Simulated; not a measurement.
**I(V) of Pt(100) / 4.0 Å vacuum / Rh(100)**

How does Pt(100) / 4.0 Å vacuum / Rh(100) conduct as the bias rises, and where does the voltage fall?

Calculated with an electronic-structure code; plane-wave DFT, LDA, PAW files; density and current solved under bias between two reservoirs (Landauer), atoms on ideal sites; PAW set soft_1.

**1. The structure**

The cell holds 27 atoms: 13 Pt and 14 Rh. Cell: a = 2.773 Å, b = 2.773 Å, c = 64.777 Å, α = 90.0°, β = 90.0°, γ = 90.0°. It derives from Pt and Rh. Regions: left lead, 13 atoms (13 Pt); right lead, 14 atoms (14 Rh). Vacuum lies along c.

**2. Current against voltage**

The density is solved on a 7×7 mesh with one point along the slab's normal, since vacuum closes the cell; the transmission takes a finer 16×16 mesh, because tunnelling weighs small parts of the zone. The current is taken at 300 K, and the energy step of 0.036 eV resolves that Fermi function; the density is filled with the wider smearing of 0.1 eV, which the coarser mesh needs. The outer part of each lead acts as a reservoir. Both signs of the bias are run because the two electrodes differ.

Contents of input.yaml:

```yaml
crystal:
  lattice:
    - [2.7731313745, 0.0, 0.0]
    - [0.0, 2.7731313745, 0.0]
    - [0.0, 0.0, 64.7772000533]
  atoms:
    - { symbol: Pt, position: [0.0, 0.0, 0.1080627133] }
    - { symbol: Pt, position: [0.5, 0.5, 0.1383341668] }
    - { symbol: Pt, position: [0.0, 0.0, 0.1686056204] }
    - { symbol: Pt, position: [0.5, 0.5, 0.1988770739] }
    - { symbol: Pt, position: [0.0, 0.0, 0.2291485274] }
    - { symbol: Pt, position: [0.5, 0.5, 0.2594199809] }
    - { symbol: Pt, position: [0.0, 0.0, 0.2896914344] }
    - { symbol: Pt, position: [0.5, 0.5, 0.3199628879] }
    - { symbol: Pt, position: [0.0, 0.0, 0.3502343414] }
    - { symbol: Pt, position: [0.5, 0.5, 0.3805057949] }
    - { symbol: Pt, position: [0.0, 0.0, 0.4107772484] }
    - { symbol: Pt, position: [0.5, 0.5, 0.441048702] }
    - { symbol: Pt, position: [0.0, 0.0, 0.4713201555] }
    - { symbol: Rh, position: [0.0, 0.0, 0.5330702774] }
    - { symbol: Rh, position: [0.5, 0.5, 0.5606754319] }
    - { symbol: Rh, position: [0.0, 0.0, 0.5882805865] }
    - { symbol: Rh, position: [0.5, 0.5, 0.6158857411] }
    - { symbol: Rh, position: [0.0, 0.0, 0.6434908956] }
    - { symbol: Rh, position: [0.5, 0.5, 0.6710960502] }
    - { symbol: Rh, position: [0.0, 0.0, 0.6987012047] }
    - { symbol: Rh, position: [0.5, 0.5, 0.7263063593] }
    - { symbol: Rh, position: [0.0, 0.0, 0.7539115139] }
    - { symbol: Rh, position: [0.5, 0.5, 0.7815166684] }
    - { symbol: Rh, position: [0.0, 0.0, 0.809121823] }
    - { symbol: Rh, position: [0.5, 0.5, 0.8367269775] }
    - { symbol: Rh, position: [0.0, 0.0, 0.8643321321] }
    - { symbol: Rh, position: [0.5, 0.5, 0.8919372867] }
kpoints:
  mp_grid: { grid: [7, 7, 1] }
hamiltonian:
  xc: lda
  pseudopotentials: { kind: paw, paw: { folder: soft_1 }, xc_functional: pbe }
scf:
  occupations: { method: fermi_dirac, width: 0.1 }
  max_iter: 80
output:
  current_voltage:
    leads: [[5, 7], [19, 21]]
    bias: [0.5, -0.5, 1.0, -1.0]
    kmesh: [16, 16]
    de: 0.036
    electrode_ends: [12, 13]
  write_potential: true
  write_density: true
  volumetric_format: npy
  elf: true
```

On the command line:

```console
$ dft run input.yaml --threads 4 --pin off --max-ram 15360MiB --backend cpu --events-out ev --progress --plain --runs-dir out
```

Numbers of over 12 decimals in the logs are rounded to 6 here.

The program printed:

```text
Engine: dft, aarch64-unknown-linux-gnu
Pseudopotentials: kind: paw
Pseudopotential: Pt, paw, valence charge 18, recommended cutoff 420 eV (normal), soft_1/Pt.paw
Pseudopotential: Rh, paw, valence charge 17, recommended cutoff 420 eV (normal), soft_1/Rh.paw
Functional definition: SPW92
  exchange = slater_x
  correlation = pw_c
Crystal: 27 atoms, lattice volume = 498.153 Å³
Basis set: ecut = 420 eV, 9909 PW (Γ)
Bands: 284, of which v1, the nominal top of the filled ones, is band 236 counted from 1 (235 counted from 0)
Symmetry: 8 space group operations
Space group: P4mm (ITA 99), of the structure as read, at distance tolerance 7.9e-5 Å
k-points: 10 of 49
Non-local potential: Pt, projectors of the file, l = 0: 3, l = 1: 2, l = 2: 2, l = 3: 1
Non-local potential: Rh, projectors of the file, l = 0: 3, l = 1: 2, l = 2: 2, l = 3: 1
PAW form: soft (Blöchl's): semilocal exchange-correlation on the pseudo side does not see the compensation charge
PAW frozen core: Pt, regenerated for the run's functional, and the local potential with it (the file was generated under x = pbe(κ = 0.804, μ = 0.219515), c = pbe(β = 0.066725))
PAW frozen core: Rh, regenerated for the run's functional, and the local potential with it (the file was generated under x = pbe(κ = 0.804, μ = 0.219515), c = pbe(β = 0.066725))
PAW one-centre angular grid: Pt, 590 points (default); XC on 64 Gauss nodes
PAW one-centre angular grid: Rh, 590 points (default); XC on 64 Gauss nodes
Initial density: superposition of atomic densities (neutral atoms: chi_scale 0, normalization atom)
Initial wavefunctions: pseudopotential atomic-orbital guess
Functional: x = slater, c = lda
SCF iter   1: F=—  HF=-247119.606197 eV  |F-HF|=—  |Δ(HF+E_count)|=         —  Δρ=1.26e-1  dr2=1.32e4  ethr=3.10e-3  ⟨swp⟩=6.2  Hψ=10143  notcnv=0  defer=77
preconditioner: auto → LDOS  [metal: Δε(μ)=0.002 eV  Ē_g=7.185 eV  σ=0.100 eV  W_gap=0.01  n_scr=178 (ndim 8)  ℏωp=26.6 eV  f_vac=0.192  D(μ)=35.20/eV (n_scr^D=432)  β→1.0]
SCF iter   2: F=—  HF=-247121.073648 eV  |F-HF|=—  |Δ(HF+E_count)|=    1.47e0  Δρ=1.19e-1  dr2=2.91e3  ethr=3.10e-3  ⟨swp⟩=3.2  Hψ=7408  notcnv=0  defer=171
SCF iter   3: F=—  HF=-247098.378587 eV  |F-HF|=—  |Δ(HF+E_count)|=    2.27e1  Δρ=2.21e-2  dr2=4.49e2  ethr=3.10e-3  ⟨swp⟩=2.4  Hψ=5843  notcnv=0  defer=190
SCF iter   4: F=—  HF=-247097.831895 eV  |F-HF|=—  |Δ(HF+E_count)|=   5.47e-1  Δρ=5.22e-3  dr2=6.60e0  ethr=3.10e-3  ⟨swp⟩=2.0  Hψ=3472  notcnv=0  defer=175
SCF iter   5: F=—  HF=-247097.787638 eV  |F-HF|=—  |Δ(HF+E_count)|=   4.43e-2  Δρ=1.77e-3  dr2=1.08e-1  ethr=1.40e-3  ⟨swp⟩=2.1  Hψ=3697  notcnv=0  defer=175
SCF iter   6: F=—  HF=-247097.768824 eV  |F-HF|=—  |Δ(HF+E_count)|=   1.88e-2  Δρ=7.82e-4  dr2=2.33e-2  ethr=2.29e-5  ⟨swp⟩=2.4  Hψ=4150  notcnv=0  defer=175
SCF iter   7: F=—  HF=-247097.768388 eV  |F-HF|=—  |Δ(HF+E_count)|=   4.36e-4  Δρ=4.41e-4  dr2=4.12e-3  ethr=4.95e-6  ⟨swp⟩=1.6  Hψ=3031  notcnv=0  defer=175
SCF iter   8: F=—  HF=-247097.768303 eV  |F-HF|=—  |Δ(HF+E_count)|=   8.48e-5  Δρ=1.67e-4  dr2=4.84e-4  ethr=8.73e-7  ⟨swp⟩=1.8  Hψ=2975  notcnv=0  defer=175
SCF iter   9: F=—  HF=-247097.768280 eV  |F-HF|=—  |Δ(HF+E_count)|=   2.31e-5  Δρ=5.40e-5  dr2=5.49e-5  ethr=1.02e-7  ⟨swp⟩=1.9  Hψ=3671  notcnv=0  defer=175
SCF iter  10: F=—  HF=-247097.767432 eV  |F-HF|=—  |Δ(HF+E_count)|=   8.49e-4  Δρ=2.46e-5  dr2=1.19e-5  ethr=1.16e-8  ⟨swp⟩=2.3  Hψ=4333  notcnv=0  defer=175
SCF iter  11: F=—  HF=-247097.767431 eV  |F-HF|=—  |Δ(HF+E_count)|=   4.49e-7  Δρ=1.18e-5  dr2=3.00e-6  ethr=2.51e-9  ⟨swp⟩=2.4  Hψ=4184  notcnv=0  defer=175
SCF iter  12: F=—  HF=-247097.767431 eV  |F-HF|=—  |Δ(HF+E_count)|=   1.03e-7  Δρ=5.66e-6  dr2=5.64e-7  ethr=6.35e-10  ⟨swp⟩=2.0  Hψ=3938  notcnv=0  defer=175
SCF iter  13: F=-247097.767431 eV  HF=-247097.767431 eV  |F-HF|=6.08e-8  |Δ(HF+E_count)|=   3.02e-8  Δρ=1.81e-6  dr2=6.57e-8  ethr=2.12e-11  ⟨swp⟩=11.6  Hψ=10895  notcnv=0
SCF 1 converged in 13 iterations: F = -247097.767431 eV  dr2 = 6.57e-8
  greatest PAW one-centre occupation: 1.000 electrons in one spin orbital (limit 2), on the Pt atom at site 6 (counted from 0), in its partial waves of l = 0
bias +0 V, iteration  1: dr2 2.28e-1 eV, mean Fermi level 16.3326 eV
bias +0 V, iteration  2: dr2 1.77e-2 eV, mean Fermi level 16.3335 eV
bias +0 V, iteration  3: dr2 2.64e-3 eV, mean Fermi level 16.3335 eV
bias +0 V, iteration  4: dr2 4.03e-4 eV, mean Fermi level 16.3349 eV
bias +0 V, iteration  5: dr2 9.46e-5 eV, mean Fermi level 16.3350 eV
bias +0 V, iteration  6: dr2 1.02e-5 eV, mean Fermi level 16.3350 eV
bias +0 V, iteration  7: dr2 1.98e-6 eV, mean Fermi level 16.3350 eV
bias +0 V, iteration  8: dr2 3.25e-7 eV, mean Fermi level 16.3350 eV
bias +0 V, iteration  9: dr2 3.32e-8 eV, mean Fermi level 16.3351 eV
bias +0.5 V, iteration  1: dr2 1.67e3 eV, mean Fermi level 16.3393 eV
bias +0.5 V, iteration  2: dr2 2.43e2 eV, mean Fermi level 16.3359 eV
bias +0.5 V, iteration  3: dr2 8.48e-1 eV, mean Fermi level 16.3307 eV
bias +0.5 V, iteration  4: dr2 7.97e-2 eV, mean Fermi level 16.3347 eV
bias +0.5 V, iteration  5: dr2 5.64e-3 eV, mean Fermi level 16.3341 eV
bias +0.5 V, iteration  6: dr2 3.25e-4 eV, mean Fermi level 16.3338 eV
bias +0.5 V, iteration  7: dr2 9.17e-5 eV, mean Fermi level 16.3334 eV
bias +0.5 V, iteration  8: dr2 1.08e-5 eV, mean Fermi level 16.3336 eV
bias +0.5 V, iteration  9: dr2 1.62e-6 eV, mean Fermi level 16.3336 eV
bias +0.5 V, iteration 10: dr2 2.20e-7 eV, mean Fermi level 16.3335 eV
bias +0.5 V, iteration 11: dr2 1.39e-7 eV, mean Fermi level 16.3335 eV
bias +0.5 V, iteration 12: dr2 8.90e-9 eV, mean Fermi level 16.3336 eV
bias -0.5 V, iteration  1: dr2 2.41e0 eV, mean Fermi level 16.3430 eV
bias -0.5 V, iteration  2: dr2 9.64e-2 eV, mean Fermi level 16.3410 eV
bias -0.5 V, iteration  3: dr2 7.24e-3 eV, mean Fermi level 16.3420 eV
bias -0.5 V, iteration  4: dr2 2.11e-3 eV, mean Fermi level 16.3416 eV
bias -0.5 V, iteration  5: dr2 1.47e-4 eV, mean Fermi level 16.3409 eV
bias -0.5 V, iteration  6: dr2 4.37e-5 eV, mean Fermi level 16.3411 eV
bias -0.5 V, iteration  7: dr2 7.06e-6 eV, mean Fermi level 16.3412 eV
bias -0.5 V, iteration  8: dr2 1.23e-6 eV, mean Fermi level 16.3411 eV
bias -0.5 V, iteration  9: dr2 3.52e-8 eV, mean Fermi level 16.3411 eV
bias +1 V, iteration  1: dr2 1.13e1 eV, mean Fermi level 16.3372 eV
bias +1 V, iteration  2: dr2 6.05e-1 eV, mean Fermi level 16.3410 eV
bias +1 V, iteration  3: dr2 1.04e-1 eV, mean Fermi level 16.3403 eV
bias +1 V, iteration  4: dr2 4.95e-3 eV, mean Fermi level 16.3406 eV
bias +1 V, iteration  5: dr2 1.12e-2 eV, mean Fermi level 16.3354 eV
bias +1 V, iteration  6: dr2 3.92e-4 eV, mean Fermi level 16.3386 eV
bias +1 V, iteration  7: dr2 1.25e-4 eV, mean Fermi level 16.3387 eV
bias +1 V, iteration  8: dr2 3.94e-6 eV, mean Fermi level 16.3389 eV
bias +1 V, iteration  9: dr2 6.77e-7 eV, mean Fermi level 16.3389 eV
bias +1 V, iteration 10: dr2 2.89e-7 eV, mean Fermi level 16.3389 eV
bias +1 V, iteration 11: dr2 3.02e-8 eV, mean Fermi level 16.3389 eV
bias -1 V, iteration  1: dr2 1.65e1 eV, mean Fermi level 16.3504 eV
bias -1 V, iteration  2: dr2 6.43e0 eV, mean Fermi level 16.3482 eV
bias -1 V, iteration  3: dr2 6.89e-1 eV, mean Fermi level 16.3511 eV
bias -1 V, iteration  4: dr2 8.12e-2 eV, mean Fermi level 16.3512 eV
bias -1 V, iteration  5: dr2 1.16e-2 eV, mean Fermi level 16.3512 eV
bias -1 V, iteration  6: dr2 6.92e-3 eV, mean Fermi level 16.3473 eV
bias -1 V, iteration  7: dr2 3.17e-4 eV, mean Fermi level 16.3483 eV
bias -1 V, iteration  8: dr2 3.87e-4 eV, mean Fermi level 16.3498 eV
bias -1 V, iteration  9: dr2 1.90e-5 eV, mean Fermi level 16.3493 eV
bias -1 V, iteration 10: dr2 4.37e-6 eV, mean Fermi level 16.3491 eV
bias -1 V, iteration 11: dr2 4.15e-7 eV, mean Fermi level 16.3491 eV
bias -1 V, iteration 12: dr2 1.65e-7 eV, mean Fermi level 16.3491 eV
bias -1 V, iteration 13: dr2 1.16e-8 eV, mean Fermi level 16.3491 eV
transmission: 189 of 1890 steps passed
transmission: 378 of 1890 steps passed
[...]
transmission: 1890 of 1890 steps passed
WARN: The output density's exchange-correlation potential varies sharply where the density is thin. Do not read a vacuum level from v_tot or v_xc, or from such a field of the output density. On a cell that repeats whose density bears no net charge and no dipole along the vacuum's axis use v_es (v_loc + v_h of the components); under efield.dipole_correction with no amplitude use v_es + v_field, which holds any externa [...]
SCF converged after 13 iterations
Free energy (F): -247097.767431 eV
Harris-Foulkes:  -247097.767431 eV  (|F-HF|=6.08e-8)
Internal energy: -247096.343063 eV  (E = F + TS)
E sigma→0 (E₀):  -247097.055247 eV
Entropy (-TS):   -1.424369 eV (-52.754 meV/atom)
Fermi energy:    16.329437 eV
--- Per-component energies (eV) ---
  E_band       = -5903.880747
  E_kinetic    = 15274.876648
  E_local      = -893600.137347  (includes V_loc(G=0)·N_el)
  E_nonlocal   = 7005.899371
  E_hartree    = 440383.776581
  E_xc         = -5804.438611
  E_vxc        = -7053.561189  (∫ρ·V_xc dr)
  E_paw        = -168411.986301  (= ΣΔE_a)
  E_vpaw       = -8298.525768  (= ΣTr[D̂ρ^β])
  E_aug_tail   = 0.014474  (compensation charges beyond the density's cutoff)
  E_ewald      = 358040.906571
  E_core_change = 14.745552  (= ΣΔE_core)
  E_smearing   = -1.424369  (= −TS)
  E_closure    = -0.000000  (closes the sum)
  Σ components = -247097.767431   (vs F -247097.767431, Δ=0.00e0)
--- Band table (eV; the first three rows and the last of 10) ---
  k-point 0: bands = [... 232 lower, 15.8735, 15.8735, 15.9699, 16.0022, 16.0180, 16.0180, 16.0518, 16.1355, ... 44 higher]
  k-point 1: bands = [... 232 lower, 15.6440, 15.7138, 15.7849, 15.8453, 15.8726, 15.8831, 15.8991, 15.9222, ... 44 higher]
  k-point 2: bands = [... 232 lower, 15.8414, 15.8530, 15.9133, 16.0028, 16.0310, 16.0629, 16.0633, 16.1269, ... 44 higher]
  k-point 9: bands = [... 232 lower, 16.7058, 16.7411, 16.7490, 16.8364, 16.9179, 16.9402, 16.9978, 17.0176, ... 44 higher]
--- Current–voltage curve ---
  leads      : [5, 7] from 7.00 to 30.53 and [19, 21] from 34.53 to 57.78 Å, reservoirs outside 21.97 and 42.98
  electrodes : end at 30.53 and 34.53 Å
  density    : 295 bands, filled at a thermal energy of 1.000e-1 eV; current at 300 K
  bias (V)   current (A)   every other point   every other energy   edges, levels   drop (V)   electrons moved   misfit (meV)   iterations
        +0      0.0000e0            0.0000e0             0.0000e0        0.0000e0     +0.000            0.00e0           36.8   9
      +0.5     1.7018e-5           1.6345e-5            1.7073e-5       1.4127e-7     +0.429           6.88e-3           49.7   12
      -0.5    -1.2127e-5          -1.2113e-5           -1.2155e-5       1.3095e-7     -0.441          -7.26e-3           40.7   9
        +1     3.0481e-5           2.9459e-5            3.0456e-5       2.4717e-7     +0.866           1.34e-2           62.8   11
        -1    -2.3174e-5          -2.2542e-5           -2.3185e-5       3.6070e-7     -0.896          -1.52e-2           42.3   13
  At 0 V the conductance is 2.9595e-5 S, 3.8483e14 S/m².
```

Run time: 29 min. Hardware: 4 threads of Arm Neoverse V1, shared host; peak memory 3.8 GiB; 88 min of CPU time.

The column dr2 measures how far the density is from self-consistency, as an energy; F and HF (Harris–Foulkes) agree once it is small.

Numbers from this step:

| Item | Value |
| --- | --- |
| free energy | -247097.7674 eV |
| energy at zero smearing | -247097.0552 eV |
| Fermi energy | 16.33 eV |
| conductance at 0 V | 3.85e14 S/m² |
| conductance at 0 V per cell | 0.3820 G₀ |
| current at 0.5 V | 1.70e-5 A |
| voltage drop at 0.5 V | 0.4292 V |
| current at -0.5 V | -1.21e-5 A |
| voltage drop at -0.5 V | -0.4408 V |
| current at 1 V | 3.05e-5 A |
| voltage drop at 1 V | 0.8660 V |
| current at -1 V | -2.32e-5 A |
| voltage drop at -1 V | -0.8956 V |
| cell area | 7.690 Å² |
| I/V at the lowest positive bias, per cell | 0.4393 G₀ |

Cell area 7.690 Å². Table of current through one cell, I by bias:

```csv
bias (V),"current through one cell, I (μA)"
-1.000,-23.2
-0.500,-12.1
0.000,0
0.500,17.0
1.000,30.5
```

Curves for up to five of the biases; the window between the two Fermi levels is ±V/2. Transmission per spin, zone mean against energy, zero at the mean Fermi level; read off at these points:

```csv
energy (eV),0 V,0.5 V,-0.5 V,1 V,-1 V
-0.792,-,-,-,0.345,0.197
-0.720,-,-,-,0.374,0.216
-0.648,-,-,-,0.434,0.253
-0.612,-,-,-,0.447,0.235
-0.540,-,0.485,0.347,0.472,0.221
-0.468,-,0.434,0.328,0.473,0.255
-0.396,-,0.456,0.382,0.478,0.278
-0.360,-,0.471,0.362,0.491,0.310
-0.288,0.396,0.486,0.341,0.419,0.284
-0.216,0.438,0.485,0.311,0.475,0.342
-0.144,0.428,0.471,0.292,0.450,0.294
-0.108,0.427,0.470,0.304,0.455,0.266
-0.036,0.423,0.498,0.305,0.414,0.274
0.000,0.380,0.461,0.331,0.434,0.270
0.036,0.357,0.453,0.317,0.403,0.268
0.108,0.327,0.423,0.319,0.379,0.286
0.144,0.326,0.399,0.325,0.328,0.298
0.216,0.328,0.355,0.311,0.325,0.315
0.288,0.315,0.324,0.332,0.251,0.332
0.360,-,0.293,0.330,0.289,0.327
0.396,-,0.287,0.321,0.272,0.327
0.468,-,0.278,0.314,0.282,0.318
0.540,-,0.266,0.305,0.282,0.328
0.612,-,-,-,0.280,0.322
0.648,-,-,-,0.265,0.318
0.720,-,-,-,0.285,0.310
0.792,-,-,-,0.287,0.308
```

Open channels of the leads at 0 V, zone mean against energy, zero at the Fermi level:

```csv
energy (eV),channels left,channels right
-0.288,2.27,1.92
-0.252,2.41,1.92
-0.216,2.39,2.09
-0.180,2.47,2.16
-0.144,2.52,2.17
-0.108,2.55,2.27
-0.072,2.30,2.30
-0.036,2.20,2.33
0.000,2.09,2.38
0.036,1.79,2.34
0.072,1.69,2.41
0.108,1.43,2.34
0.144,1.35,2.33
0.180,1.29,2.47
0.216,1.18,2.58
0.252,1.18,2.66
0.288,1.11,2.61
```

Table of Hartree potential energy less that at 0 V, planar mean by z:

| z (Å) | 0.5 V (eV) | -0.5 V (eV) | 1 V (eV) | -1 V (eV) |
| --- | --- | --- | --- | --- |
| 2.5 | 0.113 | -0.103 | 0.230 | -0.205 |
| 5.0 | 0.222 | -0.214 | 0.449 | -0.428 |
| 7.5 | 0.248 | -0.243 | 0.503 | -0.485 |
| 10.0 | 0.247 | -0.243 | 0.502 | -0.483 |
| 12.5 | 0.245 | -0.241 | 0.497 | -0.480 |
| 15.0 | 0.240 | -0.238 | 0.488 | -0.476 |
| 17.5 | 0.225 | -0.228 | 0.459 | -0.458 |
| 20.0 | 0.214 | -0.223 | 0.439 | -0.449 |
| 22.5 | 0.223 | -0.223 | 0.449 | -0.457 |
| 25.0 | 0.214 | -0.224 | 0.437 | -0.453 |
| 27.5 | 0.201 | -0.212 | 0.407 | -0.443 |
| 30.0 | 0.185 | -0.208 | 0.345 | -0.438 |
| 32.5 | 0.00240 | -0.0419 | -0.0413 | -0.0895 |
| 35.0 | -0.203 | 0.190 | -0.430 | 0.396 |
| 37.5 | -0.196 | 0.189 | -0.405 | 0.396 |
| 40.0 | -0.211 | 0.207 | -0.427 | 0.406 |
| 42.5 | -0.209 | 0.216 | -0.422 | 0.434 |
| 45.0 | -0.221 | 0.233 | -0.443 | 0.467 |
| 47.5 | -0.229 | 0.241 | -0.456 | 0.483 |
| 50.0 | -0.236 | 0.246 | -0.469 | 0.495 |
| 52.5 | -0.247 | 0.254 | -0.488 | 0.510 |
| 55.0 | -0.250 | 0.256 | -0.493 | 0.513 |
| 57.5 | -0.252 | 0.256 | -0.496 | 0.514 |
| 60.0 | -0.214 | 0.226 | -0.426 | 0.453 |
| 62.5 | -0.104 | 0.115 | -0.205 | 0.232 |

ELF in the ca plane at fractional y = 0.000, with atoms of Pt and Rh within 0.2 Å of it. It is the smooth field of the valence electrons, not physical close to the nuclei.

Values, 5 rows by 16 columns, each cell a mean:
```
0.17 0.39 0.55 0.27 0.17 0.42 0.54 0.27 0.10 0.43 0.62 0.24 0.22 0.60 0.44 0.20
0.24 0.26 0.34 0.24 0.24 0.27 0.35 0.20 0.08 0.24 0.30 0.24 0.25 0.29 0.26 0.25
0.27 0.25 0.27 0.25 0.26 0.23 0.30 0.19 0.08 0.23 0.24 0.26 0.27 0.25 0.26 0.27
0.22 0.30 0.43 0.24 0.21 0.32 0.42 0.22 0.09 0.29 0.41 0.24 0.24 0.39 0.30 0.24
0.15 0.43 0.58 0.29 0.16 0.45 0.57 0.30 0.11 0.48 0.68 0.24 0.22 0.66 0.50 0.19
```
Columns run along c (16.0 Å, from fractional 0.38 to 0.63 of the cell), rows up along a (2.8 Å). Atoms in or near the plane, at fractional coordinates: Pt at (0.41, 0.00), Pt at (0.47, 0.00), Rh at (0.53, 0.00), Rh at (0.59, 0.00).

Valence density in the ca plane at fractional y = 0.000, with atoms of Pt and Rh within 0.2 Å of it. It is the smooth field of the valence electrons, not physical close to the nuclei.

Ten even steps from '0' (0 e/Å³) to '9' (13 e/Å³), each cell a mean:
```
00002675100000036741000000278410000037730000
00000232000000013310000000123100000013310000
00000000000000000000000000000000000000000000
00000000000000000000000000000000000000000000
00000000000000000000000000000000000000000000
00000121000000001110000000011000000001100000
00001453100000025530000000256300000025520000
00002786200000037851000000389510000049940000
```
Columns run along c (16.0 Å, from fractional 0.38 to 0.63 of the cell), rows up along a (2.8 Å). Atoms in or near the plane, at fractional coordinates: Pt at (0.41, 0.00), Pt at (0.47, 0.00), Rh at (0.53, 0.00), Rh at (0.59, 0.00).

Electrostatic potential energy in the ca plane at fractional y = 0.000, with atoms of Pt and Rh within 0.2 Å of it. With pseudopotentials it is smooth inside the atoms' cores, unlike the true potential.

Ten even steps from '0' (-59 eV) to '9' (22 eV), each cell a mean:
```
99984001589999730026999997300269999720027999
99986324799999863248999998633589999853358999
99998777999999987789999999877899999987789999
99999999999999999999999999999999999999999999
99999888999999998899999999988999999998899999
99997545899999974468999999755689999875578999
99985102699999841137999998411379999731137999
99983000489999720015999997200169999620026999
```
Columns run along c (16.0 Å, from fractional 0.38 to 0.63 of the cell; values clipped at the 3rd and 97th percentile), rows up along a (2.8 Å). Atoms in or near the plane, at fractional coordinates: Pt at (0.41, 0.00), Pt at (0.47, 0.00), Rh at (0.53, 0.00), Rh at (0.59, 0.00).

The biased cycles converged, and the potential of a lead differs from one period to the next by at most 63 meV, more than the few hundredths of an eV wanted.

By hand: at 1 V the transmission averages 0.393 per spin between −V/2 and V/2, so I ≈ G0 T V = 7.748×10⁻⁵ S × 0.393 × 1 V = 3.0e-5 A, against 3.0e-5 A from the program's sum.

**3. Slope of the curve**

This step: plane-wave DFT, LDA, PAW files; density and current solved under bias between two reservoirs (Landauer), differences of the sweep; PAW set soft_1.

Table of dI/dV by differences by bias:

```
bias (V)  dI/dV by differences (G0 a cell)
  -0.750                             0.285
  -0.250                             0.313
   0.250                             0.439
   0.750                             0.348
```

Rectification, by row:

```csv
|V| (V),I(+V) / |I(-V)|
0.5,1.403
1,1.315
```

(Continued in part 2 of 2.)

[Logs are printed without paths, hosts, clocks, repeated set-up lines and the standing remarks that a program may print on its own settings, such as how far it seeks lower states.]

[Hosts, paths, dates, database ids (printed as entryN), source tags and the programs' standing remarks are cut or masked in the printed files.]
